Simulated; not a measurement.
# The 1T-PtTe2 bilayer (AA) under a gate

How does the 1T-PtTe2 bilayer (AA) take up charge from its gate?

Main program and level: unnamed code; plane-wave DFT, PBE-D3(BJ), built-in PAW.

## (1) Set-up

The cell holds 6 atoms: 4 Te and 2 Pt. Cell: a = 4.020 Å, b = 4.020 Å, c = 47.397 Å, α = 90.0°, β = 90.0°, γ = 120.0°. Regions: layer 1: 1T-PtTe2, 3 atoms (2 Te and 1 Pt); layer 2: 1T-PtTe2, 3 atoms (2 Te and 1 Pt). Vacuum lies along c.

## (2) Relaxation

The starting cell is a guess, so the in-plane lattice and the atoms are relaxed first, with the slab cut off from its images along the normal.

input.yaml

```yaml
crystal:
  lattice:
    - [4.02, 0.0, 0.0]
    - [-2.01, 3.4814221232, 0.0]
    - [0.0, 0.0, 47.3966535508]
  atoms:
    - { symbol: Te, position: [0.6666666667, 0.3333333333, 0.4135313051] }
    - { symbol: Pt, position: [0.0, 0.0, 0.4393593604] }
    - { symbol: Te, position: [0.3333333333, 0.6666666667, 0.4651874157] }
    - { symbol: Te, position: [0.6666666667, 0.3333333333, 0.5348125843] }
    - { symbol: Pt, position: [0.0, 0.0, 0.5606406396] }
    - { symbol: Te, position: [0.3333333333, 0.6666666667, 0.5864686949] }
  periodic: [true, true, false]
kpoints:
  mp_grid: { grid: [12, 12, 1] }
hamiltonian:
  xc: pbe
  dispersion: d3bj
scf:
  occupations: { method: fermi_dirac, width: 0.05 }
  convergence: { dr2_threshold: 1.0e-09 }
relax:
  f_tol: 0.004
  max_steps: 90
  cell: {}
output:
  write_potential: true
  write_density: true
  volumetric_format: npy
```

Launch:

```console
$ dft run input.yaml --threads 4 --pin off --max-ram 16384MiB --backend cpu --events-out ev --progress --plain --runs-dir out
```

Numbers of over 12 decimals in the logs are rounded to 6 here.

The log of the run:

```text
Warning: relax.cell: scf.convergence.dr2_threshold = 1e-9 eV is looser than the 1.81204173984e-10 eV advised for a relaxation that steers and ends on the stress (1e-10 eV for each atom of the cell: 6, times the square of relax.cell.stress_2d_tol = 0.05 N/m over 18.2 Å (the atoms' height at the walk's start and 5 Å past either face), 2.748e-2 GPa, over a crystal's default 0.05). What an SCF threshold leaves in a stress goes as its square root, and in the free energy as the threshold itself, and one threshold admits the most on a small cell: [figures from the program's tests cut] Set scf.convergence.dr2_threshold to 1.81204173984e-10 eV or tighter. [rest of the remark cut]
Engine: dft, aarch64-unknown-linux-gnu
Pseudopotentials: kind: paw
Pseudopotential: Te, paw, valence charge 16, recommended cutoff 420 eV (normal), Te.paw
Pseudopotential: Pt, paw, valence charge 18, recommended cutoff 420 eV (normal), Pt.paw
Functional definition: PBE
  parameter kappa = 0.804
  parameter beta = 0.066725
  exchange = pbe_x(kappa = kappa, mu = beta*pi^2/3)
  correlation = pbe_c(beta = beta)
Crystal: 6 atoms, lattice volume = 663.331 Å³
Basis set: ecut = 420 eV, 13011 PW (Γ), exchange–correlation on 54×54×640 points (8 copies of the dense FFT grid, shifted against one another)
Bands: 60, of which v1, the nominal top of the filled ones, is band 50 counted from 1 (49 counted from 0)
Symmetry: 12 space group operations
Space group: P-3m1 (ITA 164), of the structure as read, at distance tolerance 8.7e-5 Å
k-points: 19 of 144
Non-local potential: Te, projectors of the file, l = 0: 2, l = 1: 2, l = 2: 2, l = 3: 2
Non-local potential: Pt, projectors of the file, l = 0: 3, l = 1: 2, l = 2: 2, l = 3: 1
PAW form: soft (Blöchl's): semilocal exchange-correlation on the pseudo side does not see the compensation charge
PAW one-centre angular grid: Te, 590 points (default); XC on 64 Gauss nodes
PAW one-centre angular grid: Pt, 590 points (default); XC on 64 Gauss nodes
Initial density: superposition of atomic densities (neutral atoms: chi_scale 0, normalization atom), corrected by the library's trained network
Initial wavefunctions: pseudopotential atomic-orbital guess
Functional: x = pbe(κ = 0.804, μ = 0.219515), c = pbe(β = 0.066725)
SCF iter   1: F=—  HF=-52969.954852 eV  |F-HF|=—  |Δ(HF+E_count)|=         —  Δρ=1.37e-3  dr2=2.85e-2  ethr=1.77e-3  ⟨swp⟩=16.5  Hψ=7255  notcnv=0  defer=20
preconditioner: auto → LDOS  [insulator: Δε(μ)=0.272 eV  Ē_g=8.923 eV  σ=0.050 eV  W_gap=0.50  n_scr=108 (ndim 8)  ℏωp=9.6 eV  f_vac=0.746  D(μ)=1.06/eV (n_scr^D=8)  ε∞_Penn≈2.1  β→1.0]
SCF iter   2: F=—  HF=-52969.946327 eV  |F-HF|=—  |Δ(HF+E_count)|=   8.52e-3  Δρ=1.36e-3  dr2=4.42e-2  ethr=2.85e-5  ⟨swp⟩=4.8  Hψ=3471  notcnv=0  defer=53
SCF iter   3: F=—  HF=-52969.938929 eV  |F-HF|=—  |Δ(HF+E_count)|=   7.40e-3  Δρ=3.41e-4  dr2=5.33e-3  ethr=2.85e-5  ⟨swp⟩=3.2  Hψ=2291  notcnv=0  defer=53
SCF iter   4: F=—  HF=-52969.938261 eV  |F-HF|=—  |Δ(HF+E_count)|=   6.68e-4  Δρ=1.15e-4  dr2=2.96e-4  ethr=5.33e-6  ⟨swp⟩=3.2  Hψ=1919  notcnv=0  defer=53
SCF iter   5: F=—  HF=-52969.938195 eV  |F-HF|=—  |Δ(HF+E_count)|=   6.64e-5  Δρ=2.21e-5  dr2=4.64e-6  ethr=2.96e-7  ⟨swp⟩=3.8  Hψ=2405  notcnv=0  defer=53
SCF iter   6: F=—  HF=-52969.938341 eV  |F-HF|=—  |Δ(HF+E_count)|=   1.46e-4  Δρ=9.75e-6  dr2=1.12e-6  ethr=4.64e-9  ⟨swp⟩=3.7  Hψ=2620  notcnv=0  defer=53
SCF iter   7: F=—  HF=-52969.938341 eV  |F-HF|=—  |Δ(HF+E_count)|=   4.53e-7  Δρ=2.20e-6  dr2=6.79e-8  ethr=1.12e-9  ⟨swp⟩=3.1  Hψ=1977  notcnv=0  defer=53
SCF iter   8: F=—  HF=-52969.938341 eV  |F-HF|=—  |Δ(HF+E_count)|=   1.11e-7  Δρ=1.16e-6  dr2=1.02e-8  ethr=6.79e-11  ⟨swp⟩=3.5  Hψ=2356  notcnv=0  defer=53
SCF iter   9: F=-52969.938341 eV  HF=-52969.938341 eV  |F-HF|=6.92e-9  |Δ(HF+E_count)|=   3.48e-8  Δρ=2.37e-7  dr2=3.13e-10  ethr=1.00e-12  ⟨swp⟩=10.2  Hψ=9097  notcnv=0
SCF 1 converged in 9 iterations: F = -52969.938341 eV  dr2 = 3.13e-10
  greatest PAW one-centre occupation: 1.000 electrons in one spin orbital (limit 2), on the Pt atom at site 4 (counted from 0), in its partial waves of l = 0
relax step   1: F+E_penalty+E_count = -52969.93834121 eV  Δ(F+E_penalty+E_count) = +0.000e0 eV  max|allowed force component| = 2.008e0 eV/Å  Δτ_max = 0.0000 Å  P = +8.386 N/m  Ω = 663.331 Å³  fix = [c, alpha, beta]  reactions: c +0.000 N/m  (9 SCF iters, accepted)
Crystal: 6 atoms, lattice volume = 671.021 Å³
Basis set: ecut = 420 eV, 13131 PW (Γ), exchange–correlation on 54×54×640 points (8 copies of the dense FFT grid, shifted against one another)
Initial density: handed on by an earlier stage of this run
Initial wavefunctions: those handed on with the density
iter 1 solved again at ethr=1.41e-4 eV; its pass at ethr=3.10e-3 eV (dr2=1.41e-1 eV) is discarded
SCF iter   1: F=—  HF=-52970.570320 eV  |F-HF|=—  |Δ(HF+E_count)|=         —  Δρ=5.08e-3  dr2=1.46e-1  ethr=1.41e-4  ⟨swp⟩=4.8  Hψ=7264  notcnv=0
preconditioner: auto → LDOS  [metal: Δε(μ)=0.062 eV  Ē_g=8.336 eV  σ=0.050 eV  W_gap=0.28  n_scr=106 (ndim 8)  ℏωp=9.5 eV  f_vac=0.738  D(μ)=2.20/eV (n_scr^D=10)  β→1.0]
SCF iter   2: F=—  HF=-52970.573357 eV  |F-HF|=—  |Δ(HF+E_count)|=   3.04e-3  Δρ=2.63e-3  dr2=1.19e-1  ethr=1.41e-4  ⟨swp⟩=4.8  Hψ=3282  notcnv=0  defer=14
SCF iter   3: F=—  HF=-52970.549721 eV  |F-HF|=—  |Δ(HF+E_count)|=   2.36e-2  Δρ=6.90e-4  dr2=7.08e-3  ethr=1.19e-4  ⟨swp⟩=4.1  Hψ=2508  notcnv=0  defer=32
SCF iter   4: F=—  HF=-52970.548205 eV  |F-HF|=—  |Δ(HF+E_count)|=   1.52e-3  Δρ=1.71e-4  dr2=3.29e-4  ethr=7.08e-6  ⟨swp⟩=3.1  Hψ=2342  notcnv=0  defer=35
SCF iter   5: F=—  HF=-52970.548251 eV  |F-HF|=—  |Δ(HF+E_count)|=   4.54e-5  Δρ=4.02e-5  dr2=1.18e-5  ethr=3.29e-7  ⟨swp⟩=4.2  Hψ=2720  notcnv=0  defer=35
SCF iter   6: F=—  HF=-52970.548261 eV  |F-HF|=—  |Δ(HF+E_count)|=   1.02e-5  Δρ=1.32e-5  dr2=2.13e-6  ethr=1.18e-8  ⟨swp⟩=3.4  Hψ=2528  notcnv=0  defer=35
SCF iter   7: F=—  HF=-52970.548379 eV  |F-HF|=—  |Δ(HF+E_count)|=   1.18e-4  Δρ=4.95e-6  dr2=3.72e-7  ethr=2.13e-9  ⟨swp⟩=3.2  Hψ=2274  notcnv=0  defer=35
SCF iter   8: F=—  HF=-52970.548379 eV  |F-HF|=—  |Δ(HF+E_count)|=   3.78e-8  Δρ=1.34e-6  dr2=1.70e-8  ethr=3.72e-10  ⟨swp⟩=2.8  Hψ=1817  notcnv=0  defer=35
SCF iter   9: F=—  HF=-52970.548379 eV  |F-HF|=—  |Δ(HF+E_count)|=   1.73e-7  Δρ=3.56e-7  dr2=1.73e-9  ethr=1.70e-11  ⟨swp⟩=3.4  Hψ=2397  notcnv=0  defer=35
SCF iter  10: F=-52970.548379 eV  HF=-52970.548379 eV  |F-HF|=1.70e-9  |Δ(HF+E_count)|=   5.10e-8  Δρ=1.00e-7  dr2=8.08e-11  ethr=1.00e-12  ⟨swp⟩=11.1  Hψ=7712  notcnv=0
SCF 2 converged in 10 iterations: F = -52970.548379 eV  dr2 = 8.08e-11
[...]
SCF iter   8: F=—  HF=-52970.701002 eV  |F-HF|=—  |Δ(HF+E_count)|=   2.99e-7  Δρ=2.25e-6  dr2=1.04e-7  ethr=4.98e-10  ⟨swp⟩=3.1  Hψ=2140  notcnv=0  defer=13
SCF iter   9: F=—  HF=-52970.701002 eV  |F-HF|=—  |Δ(HF+E_count)|=   1.01e-7  Δρ=9.01e-7  dr2=5.15e-9  ethr=1.04e-10  ⟨swp⟩=3.2  Hψ=2259  notcnv=0  defer=13
SCF iter  10: F=-52970.701002 eV  HF=-52970.701002 eV  |F-HF|=3.23e-9  |Δ(HF+E_count)|=   1.48e-8  Δρ=2.79e-7  dr2=7.05e-10  ethr=1.00e-12  ⟨swp⟩=12.5  Hψ=8566  notcnv=0
SCF 3 converged in 10 iterations: F = -52970.701002 eV  dr2 = 7.05e-10
relax step   3: F+E_penalty+E_count = -52970.70100249 eV  Δ(F+E_penalty+E_count) = -1.526e-1 eV  max|allowed force component| = 1.976e-1 eV/Å  Δτ_max = 0.1949 Å  P = -0.899 N/m  Ω = 657.138 Å³  energy of the carried Pulay correction = +3.779e-4 eV  fix = [c, alpha, beta]  reactions: c -0.000 N/m  (10 SCF iters, accepted)
[...]
relax step   4: F+E_penalty+E_count = -52970.70188543 eV  Δ(F+E_penalty+E_count) = -8.829e-4 eV  max|allowed force component| = 2.747e-1 eV/Å  Δτ_max = 0.1496 Å  P = +0.616 N/m  Ω = 657.070 Å³  energy of the carried Pulay correction = +3.820e-4 eV  fix = [c, alpha, beta]  reactions: c +0.000 N/m  (10 SCF iters, accepted)
[...]
relax step   5: F+E_penalty+E_count = -52970.71942593 eV  Δ(F+E_penalty+E_count) = -1.754e-2 eV  max|allowed force component| = 2.397e-2 eV/Å  Δτ_max = 0.0713 Å  P = +0.086 N/m  Ω = 659.708 Å³  energy of the carried Pulay correction = +2.206e-4 eV  fix = [c, alpha, beta]  reactions: c +0.000 N/m  (9 SCF iters, accepted)
[...]
relax step   6: F+E_penalty+E_count = -52970.71951132 eV  Δ(F+E_penalty+E_count) = -8.539e-5 eV  max|allowed force component| = 8.883e-3 eV/Å  Δτ_max = 0.0038 Å  P = -0.049 N/m  Ω = 659.887 Å³  energy of the carried Pulay correction = +2.097e-4 eV  fix = [c, alpha, beta]  reactions: c -0.000 N/m  (7 SCF iters, accepted)
[...]
relax step   7: F+E_penalty+E_count = -52970.71953161 eV  Δ(F+E_penalty+E_count) = -2.029e-5 eV  max|allowed force component| = 3.870e-5 eV/Å  Δτ_max = 0.0005 Å  P = -0.002 N/m  Ω = 659.756 Å³  energy of the carried Pulay correction = +2.177e-4 eV  fix = [c, alpha, beta]  reactions: c -0.000 N/m  (6 SCF iters, accepted)
Initial wavefunctions: pseudopotential atomic-orbital guess (no wavefunctions were taken with the density)
iter 1 solved again at ethr=8.39e-7 eV; its pass at ethr=3.10e-3 eV (dr2=8.39e-4 eV) is discarded
SCF iter   1: F=—  HF=-52970.719212 eV  |F-HF|=—  |Δ(HF+E_count)|=         —  Δρ=4.31e-6  dr2=3.44e-8  ethr=8.39e-7  ⟨swp⟩=5.8  Hψ=11727  notcnv=0
eigensolver tolerance schedule: the retry pair's looser diagonalisation over-reported the residual by 24386.37 of it (diagonalisation noise at an unbounded share of the residual, at the tolerance the schedule requests for it); recorded, not acted on — ethr = c·dr2/N_el stays at c = 1.0e-1
SCF iter   2: F=—  HF=-52970.719323 eV  |F-HF|=—  |Δ(HF+E_count)|=   1.11e-4  Δρ=2.69e-6  dr2=6.50e-8  ethr=3.44e-11  ⟨swp⟩=6.0  Hψ=4616  notcnv=0
SCF iter   3: F=—  HF=-52970.719323 eV  |F-HF|=—  |Δ(HF+E_count)|=   1.58e-8  Δρ=9.75e-7  dr2=4.70e-9  ethr=3.44e-11  ⟨swp⟩=2.9  Hψ=2262  notcnv=0
SCF iter   4: F=—  HF=-52970.719323 eV  |F-HF|=—  |Δ(HF+E_count)|=   6.16e-9  Δρ=3.50e-7  dr2=1.48e-9  ethr=4.70e-12  ⟨swp⟩=3.0  Hψ=2474  notcnv=0
SCF iter   5: F=-52970.719323 eV  HF=-52970.719323 eV  |F-HF|=4.80e-10  |Δ(HF+E_count)|=  3.78e-10  Δρ=1.34e-7  dr2=2.16e-10  ethr=1.00e-12  ⟨swp⟩=19.5  Hψ=8936  notcnv=0
SCF 8 converged in 5 iterations: F = -52970.719323 eV  dr2 = 2.16e-10
relax step   8: F+E_penalty+E_count = -52970.71932333 eV  Δ(F+E_penalty+E_count) = +2.083e-4 eV  max|allowed force component| = 3.400e-5 eV/Å  Δτ_max = 0.0000 Å  P = -0.004 N/m  Ω = 659.756 Å³  fix = [c, alpha, beta]  reactions: c -0.000 N/m  stress off target by 3.62e-3 N/m on what of the cell is left free  SCF on the basis re-selected at this cell (its energy is not comparable with the rows above)  (5 SCF iters)
basis re-selected at this cell: Δ(F+E_penalty+E_count) = +2.083e-4 eV, ΔP = -0.001 N/m vs the last step (what re-selecting the basis moved, of the pressure what is left beyond the Pulay correction that the steps carried, after the strain that the cell walked since its last selection, with what the two solves' SCF thresholds leave and, on support functions, any second-order correction that the steps lacked; it is no m [...]
WARN: The output density's exchange-correlation potential varies sharply where the density is thin. Do not read a vacuum level from v_tot or v_xc, or from such a field of the output density. On a cell that repeats whose density bears no net charge and no dipole along the vacuum's axis use v_es (v_loc + v_h of the components); under efield.dipole_correction with no amplitude use v_es + v_field, which holds any externa [...]
SCF converged after 5 iterations
Free energy (F): -52970.719323 eV
Harris-Foulkes:  -52970.719323 eV  (|F-HF|=4.80e-10)
Internal energy: -52970.700459 eV  (E = F + TS)
E sigma→0 (E₀):  -52970.709891 eV
Entropy (-TS):   -0.018864 eV (-3.144 meV/atom)
Fermi energy:    -4.260785 eV
--- Per-component energies (eV) ---
  E_band       = -3201.807233
  E_kinetic    = 2000.904825
  E_local      = -565115.914214  (includes V_loc(G=0)·N_el)
  E_nonlocal   = -843.115249
  E_hartree    = 281940.045779
  E_xc         = -1022.484157
  E_vxc        = -1024.620491  (∫ρ·V_xc dr)
  E_paw        = -37558.584447  (= ΣΔE_a)
  E_vpaw       = -2099.149932  (= ΣTr[D̂ρ^β])
  E_aug_tail   = -0.000273  (compensation charges beyond the density's cutoff)
  E_ewald      = 267631.133735
  E_disp       = -2.686458  (pairwise vdW)
  E_smearing   = -0.018864  (= −TS)
  E_closure    = 0.000000  (closes the sum)
  Σ components = -52970.719323   (vs F -52970.719323, Δ=0.00e0)
--- Forces (eV/Å), atoms counted from 1 ---
  atom   1  Te     0.00000000    -0.00000000    -0.00001939
  atom   2  Pt    -0.00000000     0.00000000    -0.00003400
  atom   3  Te    -0.00000000     0.00000000     0.00001725
  atom   4  Te     0.00000000    -0.00000000    -0.00001725
  atom   5  Pt     0.00000000    -0.00000000     0.00003400
  atom   6  Te    -0.00000000     0.00000000     0.00001939
  max |Σ_I F_I| component: 1.23e-18 eV/Å
--- 2D stress c σ (N/m, compression-positive) ---
       -0.003623      -0.000000       0.000000
       -0.000000      -0.003623       0.000000
        0.000000       0.000000      -0.000000
  P = ½ c Tr σ = -0.0036 N/m
--- Band table (eV; the first three rows and the last of 19) ---
  k-point 0: bands = [... 46 lower, -5.2327, -4.7790, -4.7790, -3.9550, -2.9150, -2.9150, -2.2660, -2.2660, ... 6 higher]
  k-point 1: bands = [... 46 lower, -5.3058, -5.0626, -4.8212, -3.8498, -3.2267, -3.0481, -2.7827, -2.3266, ... 6 higher]
  k-point 2: bands = [... 46 lower, -5.5502, -5.2510, -5.0096, -4.6877, -3.6594, -3.2660, -2.9383, -2.4310, ... 6 higher]
  k-point 18: bands = [... 46 lower, -6.8277, -6.8277, -6.2652, -6.2652, -4.2127, -4.2127, -2.7360, -2.7360, ... 6 higher]
  the weakly bound empty levels are not read free of the cell's end (no_gap_told)
--- Relaxed structure (7 steps of the walk, 7 accepted, 1 SCFs on fresh bases) ---
  F+E_penalty+E_count = -52970.71932333 eV   max|allowed force component| = 3.400e-5 eV/Å   (the final SCF, on the basis selected at the relaxed cell)
  cell:  # Å, volume = 659.7558 Å³
    - [4.009151, 0, 0]
    - [-2.004576, 3.472027, 0]
    - [0, 0, 47.3966535508]
  atoms:
    - { symbol: Te, position: [0.666667, 0.333333, 0.415865] }
    - { symbol: Pt, position: [1.5880496475541794e-18, 3.1760992951083608e-18, 0.445663] }
    - { symbol: Te, position: [0.333333, 0.666667, 0.474321] }
    - { symbol: Te, position: [0.666667, 0.333333, 0.525679] }
    - { symbol: Pt, position: [-1.5880496475541817e-18, -3.1760992951083623e-18, 0.554337] }
    - { symbol: Te, position: [0.333333, 0.666667, 0.584135] }
```

Elapsed: 84 s, on 4 threads of Arm Neoverse V2, shared host; peak memory 1.6 GiB; 5.3 min of CPU time.

Step by step:

```
step  energy less that of the first step (eV)  largest force component (eV/Å)  volume (Å³)
   1                                   0.0000                          2.0078       663.33
   2                                  -0.6100                          0.3803       671.02
   3                                  -0.7627                          0.1976       657.14
   4                                  -0.7635                          0.2747       657.07
   5                                  -0.7811                          0.0240       659.71
   6                                  -0.7812                          0.0089       659.89
   7                                  -0.7812                          0.0000       659.76
  8*                                  -0.7810                          0.0000       659.76
```

Relaxation steps marked * repeat the geometry before them on a plane-wave basis chosen anew for their cell, so energy and pressure can jump there.

The run keeps the 12 symmetry operations that it works with, so distortions that break them were not tested.

```
cell as run  before  after  change
      a (Å)   4.020  4.009  -0.3 %
      b (Å)   4.020  4.009  -0.3 %
```

The atoms that moved most (Å, along periodic axes as changes of fractional coordinates times the final cell, across vacuum about the mean position):

```
atom     dx     dy      dz  length
 Te4  0.000  0.000  -0.433   0.433
 Te3  0.000  0.000   0.433   0.433
 Pt5  0.000  0.000  -0.299   0.299
 Pt2  0.000  0.000   0.299   0.299
 Te1  0.000  0.000   0.111   0.111
 Te6  0.000  0.000  -0.111   0.111
```

Final coordinates:

```xyz
6
Lattice="4.0092 0.0000 0.0000 -2.0046 3.4720 0.0000 0.0000 0.0000 47.3967" Properties=species:S:1:pos:R:3
Te    2.0046    1.1573   19.7106
Pt    0.0000    0.0000   21.1230
Te    0.0000    2.3147   22.4812
Te    2.0046    1.1573   24.9154
Pt    0.0000    0.0000   26.2737
Te    0.0000    2.3147   27.6861
```

This step gave:

| Quantity | Value |
| --- | --- |
| energy at zero smearing | -52970.7099 eV |

The lattice constant a goes from 4.020 to 4.009 Å.

(Continued in part 2 of 4.)

[Logs are printed without paths, hosts, clocks, repeated set-up lines and the standing remarks that a program may print on its own settings, such as how far it seeks lower states.]

[Hosts, paths, dates, database ids (printed as entryN), source tags and the programs' standing remarks are cut or masked in the printed files.]

[Maps of the electrostatic potential energy from the program leave out the sawtooth potential of an applied field or a dipole correction, so their vacuum need not be flat; planar profiles and work functions include it.]
